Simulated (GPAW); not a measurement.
## FeCo7 (bcc Fe2Co14): moments or none

Wanted: the moments of FeCo7 (bcc Fe2Co14) and the energy gained by spin polarisation.

Main program and level: GPAW 26.7.0; PBE; plane waves with GPAW's PAW setups, scalar-relativistic.

**1. Set-up**

The structure is cubic, space group Im-3m (No. 229). The conventional cell has a = 5.669 Å, b = 5.669 Å, c = 5.669 Å, α = 90.00°, β = 90.00°, γ = 90.00°. Nearest to Co lie 6 Co at 2.45 Å and 2 Fe at 2.45 Å. Nearest to Co lie 8 Co at 2.45 Å. Nearest to Fe lie 8 Co at 2.45 Å. ordered model alloy on an ideal lattice, lattice constant by linear interpolation, atoms not relaxed. Farther neighbours are not listed.

The cell is a made-up one and need not be a known phase.

**2. Run 1 (ferro ++++++++++++++++)**

The parallel start comes first: it fits the smallest cell, keeps the most symmetry and shows whether parallel moments form.

order1.py

```python
import json
import numpy as np
from ase import Atoms
from ase.parallel import paropen, parprint
from gpaw import GPAW

atoms = Atoms(['Co', 'Co', 'Co', 'Co', 'Co', 'Co', 'Co', 'Fe', 'Co', 'Fe', 'Co', 'Co', 'Co', 'Co', 'Co', 'Co'],
    cell=[[5.669, 0.0, 0.0],
         [0.0, 5.669, 0.0],
         [0.0, 0.0, 5.669]],
    scaled_positions=[[0.0, 0.0, 0.0],
         [0.25, 0.25, 0.25],
         [0.0, 0.0, 0.5],
         [0.25, 0.25, 0.75],
         [0.0, 0.5, 0.0],
         [0.25, 0.75, 0.25],
         [0.0, 0.5, 0.5],
         [0.25, 0.75, 0.75],
         [0.5, 0.0, 0.0],
         [0.75, 0.25, 0.25],
         [0.5, 0.0, 0.5],
         [0.75, 0.25, 0.75],
         [0.5, 0.5, 0.0],
         [0.75, 0.75, 0.25],
         [0.5, 0.5, 0.5],
         [0.75, 0.75, 0.75]],
    pbc=True,
    magmoms=[1.8, 1.8, 1.8, 1.8, 1.8, 1.8, 1.8, 2.4, 1.8, 2.4, 1.8, 1.8, 1.8, 1.8, 1.8, 1.8])
atoms.calc = GPAW(mode={'name': 'pw', 'ecut': 450},
    xc='PBE',
    kpts={'size': (7, 7, 7), 'gamma': True},
    occupations={'name': 'fermi-dirac', 'width': 0.05},
    convergence={'density': 1e-05, 'energy': 1e-05},
    maxiter=200,
    mixer={'name': 'pulay', 'beta': 0.04, 'nmaxold': 8, 'weight': 100},
    symmetry={'tolerance': 1e-4},
    txt='order1.txt')
e = atoms.get_potential_energy(force_consistent=True)
res = {'free_energy': e, 'energy_sigma0': atoms.get_potential_energy(), 'fermi_energy': atoms.calc.get_fermi_level()}
res['moments'] = atoms.get_magnetic_moments().tolist()
res['total'] = atoms.get_magnetic_moment()
parprint('site moments (muB):', np.round(res['moments'], 3))
parprint(f"total moment: {res['total']:.3f} muB")
parprint(f'free energy: {e:.6f} eV')
atoms.calc.write('order1.gpw')
with paropen('results.json', 'w') as f:
    json.dump(res, f)
```

Launch:

```console
$ OMP_NUM_THREADS=1 mpirun -n 4 gpaw python order1.py > order1.log
```

Numbers of over 12 decimals in the logs are rounded to 6 here.

Output:

```text
site moments (muB): [1.832 1.833 1.832 1.833 1.832 1.833 1.832 2.732 1.832 2.732 1.832 1.833
 1.832 1.833 1.832 1.833]
total moment: 30.273 muB
free energy: -130.564690 eV

--- order1.txt ---
Input parameters:
  mode=PW(ecut=450),
  convergence={'density': 1e-05, 'energy': 1e-05},
  kpts=MonkhorstPack(size=(7, 7, 7), gamma=True),
  maxiter=200,
  mixer=Pulay(name='pulay', nmaxold=8, beta=0.04, weight=100, sigma=0.015, g_ss=None),
  occupations=Occupations(name='fermi-dirac', width=0.05),
  symmetry=Symmetry(tolerance=0.0001),
  xc=XC(name='PBE')

Diagonalizing LCAO Hamiltonian
Converting LCAO to pw mode
    .-------------.
   /|             |
  / |             |
 *  |  Fe     Co  |
 |  |Co     Co    |
 |Co|    Co       |
 |  |  Co     Co  |
 Co .Co-Co--Fe----.
 | /             /
 |/o     Co     /
 Co-----Co-----*

Atoms  # Å, Bohr magnetons
|    | symbol |        x |        y |        z |    initial magnetic moments |
|----|--------|----------|----------|----------|-----------------------------|
|  0 |     Co | 0.000000 | 0.000000 | 0.000000 | ( 0.0000,  0.0000,  1.8000) |
|  1 |     Co | 1.417250 | 1.417250 | 1.417250 | ( 0.0000,  0.0000,  1.8000) |
|  2 |     Co | 0.000000 | 0.000000 | 2.834500 | ( 0.0000,  0.0000,  1.8000) |
|  3 |     Co | 1.417250 | 1.417250 | 4.251750 | ( 0.0000,  0.0000,  1.8000) |
|  4 |     Co | 0.000000 | 2.834500 | 0.000000 | ( 0.0000,  0.0000,  1.8000) |
|  5 |     Co | 1.417250 | 4.251750 | 1.417250 | ( 0.0000,  0.0000,  1.8000) |
|  6 |     Co | 0.000000 | 2.834500 | 2.834500 | ( 0.0000,  0.0000,  1.8000) |
|  7 |     Fe | 1.417250 | 4.251750 | 4.251750 | ( 0.0000,  0.0000,  2.4000) |
|  8 |     Co | 2.834500 | 0.000000 | 0.000000 | ( 0.0000,  0.0000,  1.8000) |
|  9 |     Fe | 4.251750 | 1.417250 | 1.417250 | ( 0.0000,  0.0000,  2.4000) |
| 10 |     Co | 2.834500 | 0.000000 | 2.834500 | ( 0.0000,  0.0000,  1.8000) |
| 11 |     Co | 4.251750 | 1.417250 | 4.251750 | ( 0.0000,  0.0000,  1.8000) |
| 12 |     Co | 2.834500 | 2.834500 | 0.000000 | ( 0.0000,  0.0000,  1.8000) |
| 13 |     Co | 4.251750 | 4.251750 | 1.417250 | ( 0.0000,  0.0000,  1.8000) |
| 14 |     Co | 2.834500 | 2.834500 | 2.834500 | ( 0.0000,  0.0000,  1.8000) |
| 15 |     Co | 4.251750 | 4.251750 | 4.251750 | ( 0.0000,  0.0000,  1.8000) |

Unit cell  # Å
| periodic |        x |        y |        z |  lengths |    angles |
|----------|----------|----------|----------|----------|-----------|
|      yes | 5.669000 | 0.000000 | 0.000000 | 5.669000 | 90.000000 |
|      yes | 0.000000 | 5.669000 | 0.000000 | 5.669000 | 90.000000 |
|      yes | 0.000000 | 0.000000 | 5.669000 | 5.669000 | 90.000000 |

Number of symmetries: 12

BZ-sampling:
  Number of BZ points: 343
  Number of IBZ points: 44

  Monkhorst-Pack size: [7, 7, 7]
  Monkhorst-Pack shift: [0, 0, 0]

K-points  # in reciprocal-cell coordinates
|     |                                coordinates |     weight |
|-----|--------------------------------------------|------------|
|   0 | (  0.00000000,   0.00000000,   0.00000000) | 0.00291545 |
|   1 | (  0.14285714,  -0.14285714,  -0.14285714) | 0.00583090 |
|   2 | (  0.14285714,   0.00000000,  -0.14285714) | 0.01749271 |
|   3 | (  0.14285714,   0.00000000,   0.00000000) | 0.01749271 |
|   4 | (  0.14285714,   0.14285714,   0.00000000) | 0.01749271 |
|   5 | (  0.14285714,   0.14285714,   0.14285714) | 0.01749271 |
|   6 | (  0.28571429,  -0.28571429,  -0.28571429) | 0.00583090 |
|   7 | (  0.28571429,  -0.14285714,  -0.28571429) | 0.01749271 |
|   8 | (  0.28571429,  -0.14285714,  -0.14285714) | 0.01749271 |
|   9 | (  0.28571429,   0.00000000,  -0.28571429) | 0.01749271 |
| ... |                                            |            |
|  43 | (  0.42857143,   0.42857143,   0.42857143) | 0.01749271 |

Plane wave coefficients: 3966
Cutoff: 450.000000 eV

Spin-components: 2 (collinear spins)
Bands:           108
Projectors:      96
Spin-degeneracy: 1
Datatype:        complex128

Parallelization:
  kpt:    4
  domain: 1
  band:   1

Density:
  Valence electrons: 142.0
  Components: 2
  Grid points: [28 28 28]
  Charge: 0.0  # |e|

Potential:
  Grid points: [28 28 28]

species:
  Co:
    name:    Cobalt
    Z:       27.0
    valence: 9
    core:    18
    charge:  0.0  # [|e|]
    compensation charges:
      type: gauss
      rc: 0.32  # [Å]
      lmax: 2
    cutoffs:
      filter: 1.87  # [Å]
      core: 2.55  # [Å]
    projectors
    | kind |    occ | energy [eV] | rcut [Å] |
    |------|--------|-------------|----------|
    |   4s |  2.000 |      -5.469 |    1.005 |
    |   4p |  0.000 |      -1.277 |    1.058 |
    |   3d |  7.000 |      -8.205 |    1.005 |
    |    s |        |      21.742 |    1.005 |
    |    p |        |      25.934 |    1.058 |
    |    d |        |      19.007 |    1.005 |

    Using partial waves for Co as LCAO basis

  Fe:
    name:    Iron
    Z:       26.0
    valence: 8
    core:    18
    charge:  0.0  # [|e|]
    compensation charges:
      type: gauss
      rc: 0.33  # [Å]
      lmax: 2
    cutoffs:
      filter: 2.06  # [Å]
      core: 2.67  # [Å]
    projectors
    | kind |    occ | energy [eV] | rcut [Å] |
    |------|--------|-------------|----------|
    |   4s |  2.000 |      -5.291 |    1.164 |
    |   4p |  0.000 |      -1.326 |    1.058 |
    |   3d |  6.000 |      -7.505 |    1.058 |
    |    s |        |      21.920 |    1.164 |
    |    p |        |      25.885 |    1.058 |
    |    d |        |      19.706 |    1.058 |

    Using partial waves for Fe as LCAO basis

Reference energy: -599876.847880  # eV

eigensolver:
  PPCG
  Converge bands: occupied
  niter=2

density mixing:
  Pulay-Mixer
  Linear mixing parameters: 0.04
  Old densities: 8
  Fourier metric: weight=100, sigma=0.015

occupation numbers:
  Fermi-Dirac:
    width: 0.0500  # eV

poisson solver:
  ecut: 3600.000000  # eV

xc functional:
  name: PBE with 2 nearest neighbor stencil

convergence criteria:
- Maximum integral of absolute [dens]ity change: 1e-05 electrons / valence electron
- Maximum [total energy] change in last 3 cyles: 1e-05 eV / valence electron
- Maximum integral of absolute [eigenst]ate change: 4e-08 eV^2 / valence electron
maximum number of iterations: 200

SCF iterations
|iter     |      energy | eigst |  dens |  magmom |
|---------|-------------|-------|-------|---------|
|iter:   1|       0s | -128.592483 | +0.45 |       | +30.0480|
|iter:   2|      35s | -128.980158 | -1.08 | -1.19 | +30.0352|
|iter:   3|      67s | -129.017961 | -2.08 | -1.17 | +30.0287|
|iter:   4|     102s | -129.274230 | -2.09 | -1.19 | +29.9815|
|iter:   5|     141s | -129.329800 | -3.15 | -1.32 | +29.9770|
|iter:   6|     175s | -129.541570 | -3.26 | -1.33 | +29.9569|
|iter:   7|     212s | -130.423346 | -1.82 | -1.37 | +29.8361|
|iter:   8|     248s | -130.450167 | -3.05 | -1.96 | +29.8948|
|iter:   9|     284s | -130.467054 | -3.27 | -2.10 | +30.0064|
|iter:  10|     314s | -130.469161 | -4.26 | -2.45 | +30.0374|
|iter:  11|     347s | -130.470163 | -4.89 | -2.56 | +30.0625|
|iter:  12|     382s | -130.475931 | -4.12 | -2.62 | +30.2471|
|iter:  13|     420s | -130.476012 | -5.18 | -3.36 | +30.2558|
|iter:  14|     457s | -130.476008c| -5.97 | -3.55 | +30.2553|
|iter:  15|     494s | -130.476023c| -6.32 | -3.60 | +30.2656|
|iter:  16|     531s | -130.476009c| -6.56 | -3.77 | +30.2714|
|iter:  17|     557s | -130.476002c| -7.57c| -4.24 | +30.2699|
|iter:  18|     597s | -130.475994c| -7.74c| -4.27 | +30.2715|
|iter:  19|     625s | -130.475992c| -7.66c| -4.49 | +30.2727|
|iter:  20|     645s | -130.475989c| -8.03c| -4.77 | +30.2731|
|iter:  21|     662s | -130.475987c| -8.24c| -4.95 | +30.2728|
|iter:  22|     679s | -130.475986c| -8.56c| -4.97 | +30.2731|
|iter:  23|     695s | -130.475985c| -8.97c| -5.00 | +30.2730|
|iter:  24|     714s | -130.475984c| -8.83c| -5.03c| +30.2731|

Converged in 24 steps
Energy contributions relative to reference atoms: (reference = -599876.847880)

Energy contributions:
  Kinetic:         120.952272
  Coulomb:        -100.037580
  Zero:              3.884968
  External:          0.000000
  Xc:             -155.186939
  Entropy:          -0.177411
  Spinorbit:         0.000000
  ----------------------------
  Free energy:    -130.564690
  Extrapolated:   -130.475984

dipole moment: (-61.299487, -61.299487, -61.299487)  # |e|*Ang

Total magnetic moment: (0.000000, 0.000000, 30.273076)

Local magnetic moments
|        x |        y |        z |
|----------|----------|----------|
| 0.000000 | 0.000000 | 1.831968 |  # Co   0
| 0.000000 | 0.000000 | 1.832803 |  # Co   1
| 0.000000 | 0.000000 | 1.831968 |  # Co   2
| 0.000000 | 0.000000 | 1.832803 |  # Co   3
| 0.000000 | 0.000000 | 1.831968 |  # Co   4
| 0.000000 | 0.000000 | 1.832803 |  # Co   5
| 0.000000 | 0.000000 | 1.831968 |  # Co   6
| 0.000000 | 0.000000 | 2.732486 |  # Fe   7
| 0.000000 | 0.000000 | 1.831968 |  # Co   8
| 0.000000 | 0.000000 | 2.732486 |  # Fe   9
| 0.000000 | 0.000000 | 1.831968 |  # Co  10
| 0.000000 | 0.000000 | 1.832803 |  # Co  11
| 0.000000 | 0.000000 | 1.831968 |  # Co  12
| 0.000000 | 0.000000 | 1.832803 |  # Co  13
| 0.000000 | 0.000000 | 1.831968 |  # Co  14
| 0.000000 | 0.000000 | 1.832803 |  # Co  15

Fermi level: 10.381
Eigenvalues  # (at kpt = [0.000, 0.000, 0.000])
| band index |      eig [eV] | occ [0-1] |      eig [eV] | occ [0-1] |
|------------|---------------|-----------|---------------|-----------|
|          0 |         1.222 |     1.000 |         1.285 |     1.000 |
|        ... |               |           |               |           |
|         67 |         8.534 |     1.000 |        10.783 |     0.000 |
|         68 |         8.623 |     1.000 |        10.917 |     0.000 |
|         69 |         8.623 |     1.000 |        10.961 |     0.000 |
|         70 |         8.682 |     1.000 |        10.961 |     0.000 |
|         71 |         8.682 |     1.000 |        10.961 |     0.000 |
|         72 |         9.489 |     1.000 |        11.002 |     0.000 |
|         73 |         9.489 |     1.000 |        11.002 |     0.000 |
|         74 |         9.489 |     1.000 |        11.111 |     0.000 |
|         75 |         9.530 |     1.000 |        11.111 |     0.000 |
|         76 |         9.530 |     1.000 |        11.342 |     0.000 |
|         77 |         9.530 |     1.000 |        11.342 |     0.000 |
|         78 |         9.639 |     1.000 |        11.342 |     0.000 |
|         79 |         9.652 |     1.000 |        11.550 |     0.000 |
|         80 |         9.652 |     1.000 |        11.550 |     0.000 |
|         81 |         9.691 |     1.000 |        11.550 |     0.000 |
|         82 |         9.691 |     1.000 |        11.577 |     0.000 |
|        ... |               |           |               |           |
|        107 |        19.455 |     0.000 |        19.599 |     0.000 |

No gap
No difference between direct/indirect transitions
```

Elapsed: 13 min, on 4 MPI ranks of Intel Xeon at 2.50GHz (Skylake/Cascade Lake), shared host; peak memory 1.6 GiB; 52 min of CPU time.

Spin moment in the augmentation sphere by atom:

| atom | spin moment in the augmentation sphere (μB) |
| --- | --- |
| Co1 | 1.83 |
| Co2 | 1.83 |
| Co3 | 1.83 |
| Co4 | 1.83 |
| Co5 | 1.83 |
| Co6 | 1.83 |
| Co7 | 1.83 |
| Fe8 | 2.73 |
| Co9 | 1.83 |
| Fe10 | 2.73 |
| Co11 | 1.83 |
| Co12 | 1.83 |
| Co13 | 1.83 |
| Co14 | 1.83 |
| Co15 | 1.83 |
| Co16 | 1.83 |

Read from the output:

| Quantity | Value |
| --- | --- |
| magnetization | 30.27 μB |
| final state | ferromagnetic |

After 24 cycles the largest moment stands at 2.73 μB.

(Part 1 of 2 ends here.)

[Logs and program files are shortened in this print: banners, set-up blocks, solver, clock and traceback lines can be left out without a mark of their own.]

[Logs are printed without paths, hosts, clocks, repeated set-up lines and the standing remarks that a program may print on its own settings, such as how far it seeks lower states.]

[Hosts, paths, dates, database ids (printed as entryN), source tags and the programs' standing remarks are cut or masked in the printed files.]

[Where a cell is said to come from a database of computed structures, the database is the Materials Project.]
